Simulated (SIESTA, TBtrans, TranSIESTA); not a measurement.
# 1 layer of LiF(001) between Ag(100) leads: electron transport, first of a series, part 2 of 4

Aim: the trend of the conductance over a series that starts from 1 layer of LiF(001) between Ag(100) leads. The current runs along the third cell vector; the first and last atoms are layers of the leads.

SIESTA 5.4.2, TranSIESTA 5.4.2 and TBtrans 5.4.2; PBE, numerical atomic orbitals (DZP), PseudoDojo norm-conserving files converted to PSML; Green functions with half-infinite leads (the session's first sound run).

So far. Step 2 (Bulk run of the lead): SIESTA lists orbital radii in bohr. The longest on the lead's atoms, 6.90 bohr, is 3.65 Å, so two such orbitals overlap up to 7.30 Å; the nearest atoms of layers two apart are 10.58 Å apart. The projectors of the pseudopotentials let the Hamiltonian reach a little farther than the overlap.

### Step 3. Self-consistent junction, 0 V, 15 atoms, case layers 1

This step: PBE, numerical atomic orbitals (DZP), PseudoDojo norm-conserving files converted to PSML; open system by non-equilibrium Green functions (TranSIESTA 5.4.2).

Now the junction itself. A periodic cycle gives a start, then the density is found from Green functions with open boundaries, summed on a complex contour that starts below the deepest valence shell.

The input, DEV.fdf:

```
SystemLabel DEV
NumberOfAtoms 15
NumberOfSpecies 3
%block ChemicalSpeciesLabel
  1 47 Ag
  2 9 F
  3 3 Li
%endblock ChemicalSpeciesLabel
LatticeConstant 1.0 Ang
%block LatticeVectors
  2.934493 0.000000 0.000000
  0.000000 2.934493 0.000000
  0.000000 0.000000 30.300000
%endblock LatticeVectors
AtomicCoordinatesFormat Ang
%block AtomicCoordinatesAndAtomicSpecies
  0.000000 0.000000 1.037500 1
  1.467247 1.467247 3.112500 1
  0.000000 0.000000 5.187500 1
  1.467247 1.467247 7.262500 1
  0.000000 0.000000 9.337500 1
  1.467247 1.467247 11.412500 1
  1.467247 1.467247 14.112500 2
  0.000000 0.000000 14.112500 3
  1.467247 1.467247 16.812500 1
  0.000000 0.000000 18.887500 1
  1.467247 1.467247 20.962500 1
  0.000000 0.000000 23.037500 1
  1.467247 1.467247 25.112500 1
  0.000000 0.000000 27.187500 1
  1.467247 1.467247 29.262500 1
%endblock AtomicCoordinatesAndAtomicSpecies
XC.Functional GGA
XC.Authors PBE
PAO.BasisSize DZP
PAO.EnergyShift 0.01 Ry
PAO.SplitNorm 0.15
Mesh.Cutoff 300 Ry
ElectronicTemperature 300 K
Spin non-polarized
MaxSCFIterations 200
SCF.MustConverge true
SCF.DM.Tolerance 0.002
SCF.H.Tolerance 0.03 eV
TS.SCF.DM.Tolerance 0.0001
TS.SCF.H.Tolerance 2.205e-04 Ry
SCF.Mixer.Method Pulay
SCF.Mixer.Weight 0.05
SCF.Mixer.History 10
WriteMullikenPop 1
PAO.Polarization.NonPerturbative true
%block kgrid.MonkhorstPack
  10 0 0 0.0
  0 10 0 0.0
  0 0 2 0.0
%endblock kgrid.MonkhorstPack
%block TS.Elecs
  Left
  Right
%endblock TS.Elecs
%block TS.Elec.Left
  HS ELEC.TSHS
  DM-init bulk
  chemical-potential Left
  semi-inf-direction -A3
  electrode-position 1
  bulk true
  Eta 0.0001 eV
  Out-of-core true
  tbt.Out-of-core false
%endblock TS.Elec.Left
%block TS.Elec.Right
  HS ELEC.TSHS
  DM-init bulk
  chemical-potential Right
  semi-inf-direction +A3
  electrode-position end -1
  bulk true
  Eta 0.0001 eV
  Out-of-core true
  tbt.Out-of-core false
%endblock TS.Elec.Right
%block TS.ChemPots
  Left
  Right
%endblock TS.ChemPots
%block TS.ChemPot.Left
  mu V/2
  contour.eq
    begin
      C-Left
      T-Left
    end
%endblock TS.ChemPot.Left
%block TS.Contour.C-Left
  part circle
  from -110.0 eV + V/2 to -10 kT + V/2
  points 40
  method g-legendre
%endblock TS.Contour.C-Left
%block TS.Contour.T-Left
  part tail
  from prev to inf
  points 10
  method g-fermi
%endblock TS.Contour.T-Left
%block TS.ChemPot.Right
  mu -V/2
  contour.eq
    begin
      C-Right
      T-Right
    end
%endblock TS.ChemPot.Right
%block TS.Contour.C-Right
  part circle
  from -110.0 eV - V/2 to -10 kT - V/2
  points 40
  method g-legendre
%endblock TS.Contour.C-Right
%block TS.Contour.T-Right
  part tail
  from prev to inf
  points 10
  method g-fermi
%endblock TS.Contour.T-Right
TS.Elecs.Neglect.Principal true
TS.Contours.Eq.Pole 2.5 eV
%block TS.Contours.nEq
  neq
%endblock TS.Contours.nEq
%block TS.Contour.nEq.neq
  part line
  from -|V|/2 - 5 kT to |V|/2 + 5 kT
  delta 0.02 eV
  method mid-rule
%endblock TS.Contour.nEq.neq
Diag.ParallelOverK true
SaveElectrostaticPotential true
DM.UseSaveDM true
SolutionMethod transiesta
TS.Voltage 0 eV
TS.SCF.dQ.Converge false
TS.Contours.nEq.Eta 0.005 eV
```

Launch:

```
OMP_NUM_THREADS=1 mpirun -n 8 siesta DEV.fdf > s0.scf0.out
```

The program printed:

```text
[set-up: chosen lines alone; mixer, timer, moment and ruler lines and repeats of a warning are left out throughout]
                           *  WELCOME TO SIESTA  *
reinit: Reading from file DEV.fdf
reinit: System Label: DEV
Semicore shell(s) with  8 electrons included in the valence for Ag
Semicore shell(s) with  2 electrons included in the valence for Li
# WARNING: This information might be incomplete!
siesta: System type = bulk
initatomlists: Number of atoms, orbitals, and projectors:     15   266   255
redata: Spin configuration                          = none
redata: Mesh Cutoff                                 =   300.0000 Ry
redata: Max. number of SCF Iter                     =      200
Total number of electrons:   257.000000
siesta: k-grid: Number of k-points = 116
Electrode: Left has very few k-points in the semi-infinite direction, at least 20 is recommended.
ts: Voltage                                         =    0.0000 Volts
ts: Electronic temperature                          =  300.000000 K
ts: Solution method                                 =    BTD
ts:           >> Electrodes <<
ts: >> Left
ts:   Semi-infinite direction for electrode         = negative wrt. E3
ts:   Chemical shift                                =    0.000000 eV
ts:   Electronic temperature                        =  300.000000 K
ts:   Bulk H, S in electrode region                 =    T
ts: >> Right
ts:   Semi-infinite direction for electrode         = positive wrt. E3
ts:   Chemical shift                                =    0.000000 eV
ts:   Electronic temperature                        =  300.000000 K
ts:   Bulk H, S in electrode region                 =    T
ts:            >> Residual contour <<
ts:    Number of poles                              =   16
ts:          >> Equilibrium contour <<
 Left principal cell is perfect!
 Right principal cell is perfect!
Attempting to read DM, EDM from TSDE file... Failed...
Attempting to read DM from file... Failed...
transiesta: Initialization run using siesta
InitMesh: MESH = 32 x 32 x 320 = 327680
InitMesh: Mesh cutoff (required, used) =   300.000   308.260 Ry
[...]
iscf     Eharris(eV)        E_KS(eV)     FreeEng(eV)     dDmax    Ef(eV) dHmax(eV)
   scf:    1   -55284.994001   -55559.939355   -55559.953586  1.528849 -0.573639128.494692
   scf:    2   -53717.427855   -55087.607880   -55087.643217  0.668373  1.625001364.299417
   scf:    3   -55741.826403   -55642.522081   -55642.537747  0.473020 -0.589555 42.574752
   scf:    4   -55687.527386   -55667.617925   -55667.629454  0.281648 -1.265616 34.685675
   scf:    5   -55696.330612   -55684.301005   -55684.312188  0.269389 -1.847716 10.471926
   scf:    6   -55690.277377   -55687.886003   -55687.897011  0.138999 -2.106169 18.770386
   scf:    7   -55688.770644   -55688.437247   -55688.447696  0.031098 -2.195512 18.279062
   scf:    8   -55691.868582   -55690.851163   -55690.858848  0.164291 -2.713399 10.631961
   scf:    9   -55690.464438   -55691.212068   -55691.219877  0.024873 -2.683728  4.912673
   scf:   10   -55691.002207   -55691.130272   -55691.138621  0.010884 -2.719415  7.767323
   scf:   11   -55691.423775   -55691.375126   -55691.382836  0.008759 -2.694536  0.701218
   scf:   12   -55691.352913   -55691.368003   -55691.375831  0.006574 -2.731587  1.579989
   scf:   13   -55691.336601   -55691.372256   -55691.379711  0.017804 -2.711862  1.648518
   scf:   14   -55691.376925   -55691.375141   -55691.382636  0.002757 -2.718333  1.381240
   scf:   15   -55691.298001   -55691.362955   -55691.371044  0.006885 -2.753359  2.184036
   scf:   16   -55691.362140   -55691.380970   -55691.388631  0.004448 -2.739205  0.825033
   scf:   17   -55691.384443   -55691.383231   -55691.390978  0.001240 -2.744888  0.316191
   scf:   18   -55691.383563   -55691.383575   -55691.391371  0.001111 -2.747266  0.021320
SCF Convergence by DM+H criterion
max |DM_out - DM_in|         :     0.0011106416
max |H_out - H_in|      (eV) :     0.0213195316
SCF cycle converged after 18 iterations
[...]
*  WELCOME TO TRANSIESTA  *
[...]
transiesta: Initializing bulk DM in electrodes.
[...]
transiesta: Charge distribution, target =    257.00000
Total charge                  [Q]  :    256.98221
Device                        [D]  :    104.66092
Left                          [E1] :    75.65120
Left                 / device [C1] :     0.32160
Right                         [E2] :    75.65120
Right                / device [C2] :     0.34849
Other                         [O]  :      0.34880
Excess charge                [dQ]  : -1.77854E-02
ts-q:         D        E1        C1        E2        C2         dQ
ts-q:   104.707    75.651     0.393    75.651     0.453  0.204E+00
[...]
iscf     Eharris(eV)        E_KS(eV)     FreeEng(eV)     dDmax    Ef(eV) dHmax(eV)
ts-scf:    1   -66798.091658   -66795.650474   -66795.650474  0.036971 -2.747266  5.448496
ts-q:   130.667    75.651     0.075    75.651   -53.657 -0.283E+02
ts-scf:    2    -5307.843782   -48892.919457   -48892.919457 18.761518 -2.747266**********
ts-q:   104.721    75.651    -0.524    75.651     0.353 -0.799E+00
[... further lines left out ...]
ts-q:   104.654    75.651     0.336    75.651     0.275 -0.845E-01
ts-scf:   16   -66791.896446   -66791.611512   -66791.611512  0.006193 -2.747266  4.594150
ts-q:   104.652    75.651     0.338    75.651     0.222 -0.138E+00
ts-scf:   17   -66789.335192   -66790.549556   -66790.549556  0.021663 -2.747266  7.543848
ts-q:   104.663    75.651     0.335    75.651     0.326 -0.251E-01
ts-scf:   18   -66794.243935   -66792.528043   -66792.528043  0.042517 -2.747266  1.374692
ts-q:   104.665    75.651     0.335    75.651     0.338 -0.104E-01
ts-scf:   19   -66792.963880   -66792.745897   -66792.745897  0.004791 -2.747266  0.602340
ts-q:   104.666    75.651     0.335    75.651     0.343 -0.472E-02
ts-scf:   20   -66792.901030   -66792.823011   -66792.823011  0.001804 -2.747266  0.307201
ts-q:   104.670    75.651     0.335    75.651     0.357  0.126E-01
ts-scf:   21   -66793.267152   -66793.047334   -66793.047334  0.005482 -2.747266  0.601709
ts-q:   104.667    75.651     0.335    75.651     0.344 -0.304E-02
ts-scf:   22   -66792.589263   -66792.823116   -66792.823116  0.004808 -2.747266  0.223135
ts-q:   104.666    75.651     0.335    75.651     0.343 -0.502E-02
ts-scf:   23   -66792.776560   -66792.800159   -66792.800159  0.000619 -2.747266  0.321947
ts-q:   104.669    75.651     0.335    75.651     0.354  0.847E-02
ts-scf:   24   -66793.205958   -66793.003993   -66793.003993  0.004112 -2.747266  0.388841
ts-q:   104.667    75.651     0.335    75.651     0.348  0.708E-03
ts-scf:   25   -66792.790624   -66792.898868   -66792.898868  0.002406 -2.747266  0.017135
ts-q:   104.667    75.651     0.335    75.651     0.348  0.104E-02
ts-scf:   26   -66792.911800   -66792.905297   -66792.905297  0.000122 -2.747266  0.000838
ts-q:   104.667    75.651     0.335    75.651     0.348  0.108E-02
ts-scf:   27   -66792.907047   -66792.906168   -66792.906168  0.000012 -2.747266  0.002890
SCF Convergence by DM+H criterion
max |DM_out - DM_in|         :     0.0000117157
max |H_out - H_in|      (eV) :     0.0028903624
     Q(TS) - Q(dev)          :     0.0010752677
SCF cycle converged after 27 iterations
[...]
siesta: E_KS(eV) =           -55691.3316
[...]
Max    0.207039    constrained
[...]
Max    0.207039    constrained
[...]
transiesta: Charge distribution, target =    257.00000
Total charge                  [Q]  :    257.00108
Device                        [D]  :    104.66739
Left                          [E1] :    75.65120
Left                 / device [C1] :     0.33464
Right                         [E2] :    75.65120
Right                / device [C2] :     0.34784
Other                         [O]  :      0.34880
Excess charge                [dQ]  :  1.07527E-03
[...]
siesta: Final energy (eV):
siesta:  Band Struct. =   -8179.794595
siesta:       Kinetic =   19320.427348
siesta:       Hartree =   21891.432796
siesta:         Edftu =       0.000000
siesta:       Eso     =       0.000000
siesta:    Ext. field =       0.000000
siesta:         Exch. =   -7927.366282
siesta:         Corr. =    -458.267450
siesta:     Bulk bias =       0.000000
siesta:   Exch.-corr. =   -8385.633733
siesta:  Ion-electron =  -64201.491942
siesta:       Ion-ion =  -24316.066103
siesta:       Ekinion =       0.000000
siesta: D3 dispersion =       0.000000
siesta:         Total =  -55691.331634
ts:         E-dN  =       0.000000
ts:     Band Stru =   -3258.708514
ts:       Kinetic =    7795.392973
ts:      Ion-elec =  -63778.032102
ts:         Total =  -66792.906168
siesta:         Fermi =      -2.747266
siesta: Atomic forces (eV/Ang):
siesta:      1    0.000001    0.000001   -0.000585
siesta:      2   -0.000001   -0.000001   -0.000603
siesta:      3    0.000001    0.000001    0.005347
siesta:      4   -0.000001   -0.000001    0.003814
siesta:      5    0.000001    0.000001    0.207039
siesta:      6   -0.000001   -0.000001   -0.134370
siesta:      7   -0.000000    0.000001   -0.002039
siesta:      8    0.000000   -0.000002    0.000211
siesta:      9   -0.000001   -0.000001    0.132326
siesta:     10    0.000001    0.000001   -0.158683
siesta:     11   -0.000001   -0.000001    0.077748
siesta:     12    0.000001    0.000001   -0.148584
siesta:     13   -0.000002   -0.000002    0.018359
siesta:     14    0.000001    0.000001    0.001282
siesta:     15   -0.000002   -0.000002    0.000519
siesta: ----------------------------------------
siesta:    Tot   -0.000004   -0.000004    0.001779
[...]
WARNING: BASIS_ENTHALPY and BASIS_HARRIS_ENTHALPY files are deprecated. They will be removed in future releases.
[...]
Mulliken Atomic Populations:
Atom #   charge [q] valence [e]  Species
     1    -0.000000   19.000000  Ag
     2    -0.000000   19.000000  Ag
     3    -0.000021   19.000021  Ag
     4     0.007098   18.992902  Ag
     5    -0.072404   19.072404  Ag
     6     0.117016   18.882984  Ag
     7    -0.284884    7.284884  F
     8     0.180666    2.819334  Li
     9     0.116734   18.883266  Ag
    10    -0.060321   19.060321  Ag
    11    -0.005439   19.005439  Ag
    12     0.000400   18.999600  Ag
    13     0.000078   18.999922  Ag
    14     0.000000   19.000000  Ag
    15     0.000000   19.000000  Ag
--------------------
 Total    -0.001075
[...]
Job completed
Job completed
```

Elapsed: 2 min, on 8 MPI ranks of Arm Neoverse V1, shared host; peak memory 1.7 GiB.

This step gave:

* orbitals: 266
* excess charge of the open region: 0.00108 e

The open region is not held to a fixed charge; it ends 0.0011 electron over neutrality, which is small.

### Step 4. Transmission at zero bias, 15 atoms, case layers 1

This step: PBE, numerical atomic orbitals (DZP), PseudoDojo norm-conserving files converted to PSML; open system by non-equilibrium Green functions (TBtrans 5.4.2).

T(E) comes from the Green function of the saved Hamiltonian with both leads attached, energy by energy.

The input, TBT.fdf:

```
TS.Voltage 0 eV
%block TBT.k
  18 0 0 0.0
  0 18 0 0.0
  0 0 1 0.0
%endblock TBT.k
%block TBT.Contour.line
  from -1.02 eV to 1.02 eV
  delta 0.04 eV
  method mid-rule
%endblock TBT.Contour.line
TBT.T.Bulk true
TBT.DOS.Gf true
TBT.T.Eig 0
TBT.Elecs.Eta 0.0001 eV
%include DEV.fdf
```

Launch:

```
OMP_NUM_THREADS=1 mpirun -n 8 tbtrans TBT.fdf > s0.tbt0.out
```

The program printed:

```text
[set-up: chosen lines alone; mixer, timer, moment and ruler lines and repeats of a warning are left out throughout]
                           *  WELCOME TO TBtrans  *
reinit: Reading from file TBT.fdf
reinit: System Label: DEV
tbt: Number of transport k-points = 164
tbt: Electronic temperature (reference)             =  300.0000 K
tbt: No applied bias
tbt:           >> Electrodes <<
tbt: >> Left
tbt:   Chemical shift                               =    0.000000 eV
tbt:   Electronic temperature                       =  300.000000 K
tbt:   Electrode self-energy imaginary Eta          =  0.1000E-03 eV
tbt: >> Right
tbt:   Chemical shift                               =    0.000000 eV
tbt:   Electronic temperature                       =  300.000000 K
tbt:   Electrode self-energy imaginary Eta          =  0.1000E-03 eV
ts:              >> TBtrans contour <<
 Left principal cell is perfect!
 Right principal cell is perfect!
Region (7): [A]-device
  [ 5 -- 11 ]
  [ 1 -- 4 ]
  [ 5 -- 8 ]
  [ 12 -- 15 ]
  [ 8 -- 11 ]
Region (3): [TRI] device region
tbt: [memory] sum of electrode and sparse: 5.161 MB
tbt: Estimated file size of DEV.TBT.nc: 8.593 MB
[...]
Currents (ensure entire Fermi function window):
Left -> Right, V [V] / I [A]:  0.00000     V /  0.00000     A
Left -> Right, V [V] / P [W]:  0.00000     V /  0.00000     W
```

Wall time 66 s (8 MPI ranks); peak memory 0.33 GiB.

This step gave:

```
transmission at the Fermi level : 0.07596
open channels of the lead       : 0.9041
conductance                     : 0.07599 G₀
conductance per area            : 6.84e13 S/m²
thermopower                     : -1.898 μV/K
```

One spin. Transmission against energy, zero at the Fermi level:

energy (eV), transmission and a bar from the least value:
```
   -1.000      0.064 
   -0.920      0.065 
   -0.800      0.066 #
   -0.720      0.066 #
   -0.600      0.067 ##
   -0.520      0.068 ##
   -0.440      0.069 ###
   -0.320      0.071 ####
   -0.240      0.072 #####
   -0.160      0.073 ######
   -0.040      0.075 #######
    0.000      0.076 #######
    0.040      0.077 ########
    0.160      0.079 ##########
    0.240      0.082 ###########
    0.320      0.084 ############
    0.440      0.085 #############
    0.520      0.087 ###############
    0.600      0.090 ################
    0.720      0.095 ###################
    0.800      0.097 #####################
    0.920      0.104 #########################
    1.000      0.112 ##############################
```

At the mean Fermi level; k in fractions of b1, b2. Transmission by k, the first 40 of 164 rows:

```tsv
k1	k2	weight	t
-0.4444	0	0.006173	0.002674
-0.3889	0	0.006173	0.01842
-0.3333	0	0.006173	0.06572
-0.2778	0	0.006173	0.1224
-0.2222	0	0.006173	0.1865
-0.1667	0	0.006173	0.2598
-0.1111	0	0.006173	0.3387
-0.05556	0	0.006173	0.4067
0	0	0.003086	0.4349
0.5	0	0.003086	3.65e-8
-0.4444	0.05556	0.006173	0.00201
-0.3889	0.05556	0.006173	0.01732
-0.3333	0.05556	0.006173	0.06212
-0.2778	0.05556	0.006173	0.1157
-0.2222	0.05556	0.006173	0.1759
-0.1667	0.05556	0.006173	0.2443
-0.1111	0.05556	0.006173	0.3177
-0.05556	0.05556	0.006173	0.3807
0	0.05556	0.006173	0.4067
0.05556	0.05556	0.006173	0.3807
0.1111	0.05556	0.006173	0.3177
0.1667	0.05556	0.006173	0.2443
0.2222	0.05556	0.006173	0.1759
0.2778	0.05556	0.006173	0.1157
0.3333	0.05556	0.006173	0.06212
0.3889	0.05556	0.006173	0.01732
0.4444	0.05556	0.006173	0.00201
0.5	0.05556	0.006173	2.33e-6
-0.4444	0.1111	0.006173	9.26e-4
-0.3889	0.1111	0.006173	0.01458
-0.3333	0.1111	0.006173	0.0531
-0.2778	0.1111	0.006173	0.09906
-0.2222	0.1111	0.006173	0.1495
-0.1667	0.1111	0.006173	0.2061
-0.1111	0.1111	0.006173	0.2664
-0.05556	0.1111	0.006173	0.3177
0	0.1111	0.006173	0.3387
0.05556	0.1111	0.006173	0.3177
0.1111	0.1111	0.006173	0.2664
0.1667	0.1111	0.006173	0.2061
```

Mulliken DOS an atom, one spin over height of the atomic layer and energy from the Fermi level.

Ten even steps from '0' (0.017 states/eV) to '9' (0.165 states/eV), each cell a mean:
```
680876
580766
570766
580866
580767
570766
570756
580766
570766
570766
570766
570766
680877
680877
780888
780889
670779
470656
460655
560655
570755
570766
```
Columns: height of the atomic layer (Å) from 9.34 to 21.0 (not evenly spaced); rows upwards: energy from the Fermi level (eV) from -1 to 1.

One spin. Open channels of the lead against energy, zero at the Fermi level:

energy (eV), open channels of the lead and a bar from the least value:
```
   -1.000       0.79 
   -0.960       0.79 
   -0.880       0.79 
   -0.840       0.79 
   -0.800       0.79 
   -0.720       0.82 ####
   -0.680       0.82 ####
   -0.640       0.82 ####
   -0.560       0.84 #######
   -0.520       0.87 ###########
   -0.440       0.87 ###########
   -0.400       0.89 ##############
   -0.360       0.89 ##############
   -0.280       0.90 ################
   -0.240       0.90 ################
   -0.200       0.93 ###################
   -0.120       0.93 ###################
   -0.080       0.90 ################
   -0.040       0.90 ################
    0.000       0.90 ################
    0.040       0.90 ################
    0.080       0.93 ###################
    0.120       0.93 ###################
    0.200       0.93 ###################
    0.240       0.93 ###################
    0.280       0.95 #######################
    0.360       0.95 #######################
    0.400       0.93 ###################
    0.440       0.95 #######################
    0.520       0.95 #######################
    0.560       0.97 #########################
    0.640       0.99 ############################
    0.680       0.97 #########################
    0.720       0.97 #########################
    0.800       0.97 #########################
    0.840       0.97 #########################
    0.880       0.97 #########################
    0.960       0.98 ##########################
    1.000       1.00 ##############################
```

One spin; device region. The density of states, device by energy, zero at the Fermi level; read off at these points:

```tsv
energy (eV)	density of states, device (states/eV)
-1.000	0.599
-0.960	0.595
-0.880	0.581
-0.840	0.572
-0.800	0.564
-0.720	0.555
-0.680	0.559
-0.640	0.557
-0.560	0.623
-0.520	0.726
-0.440	0.744
-0.400	0.754
-0.360	0.762
-0.280	0.698
-0.240	0.686
-0.200	0.688
-0.120	0.678
-0.080	0.645
-0.040	0.640
0.000	0.633
0.040	0.626
0.080	0.634
0.120	0.639
0.200	0.635
0.240	0.630
0.280	0.634
0.360	0.629
0.400	0.600
0.440	0.616
0.520	0.623
0.560	0.636
0.640	0.688
0.680	0.675
0.720	0.665
0.800	0.641
0.840	0.651
0.880	0.660
0.960	0.680
1.000	0.711
```

The conductance is 0.0760 G0. The thermopower is negative, since T(E) rises through the Fermi level. By hand: With G0 = 2e²/h = 77.48 µS, G = 0.0760 × 77.48 µS = 5.89 µS, a resistance of 170 kΩ a cell. Mott's formula S = −(π²k²T/3e) d ln T/dE has the factor 7.33 µV/K × eV at 300 K; T(−0.05 eV) = 0.07499 and T(+0.05 eV) = 0.07698 give a slope of 0.262 per eV and S ≈ -1.92 µV/K, against -1.90 from the full integral. Per area that is a resistance of 0.0146 Ω µm², or 13.4 fΩ m² once the contact resistance of the lead's 0.9070 channels (thermal mean) is taken off.

(Continued in part 3 of 4.)

[Logs are printed without paths, hosts, clocks, repeated set-up lines and the standing remarks that a program may print on its own settings, such as how far it seeks lower states.]

[Hosts, paths, dates, database ids (printed as entryN), source tags and the programs' standing remarks are cut or masked in the printed files.]

[The hand estimate by Mott's formula is printed only where it lies within 25 % of the full integral.]
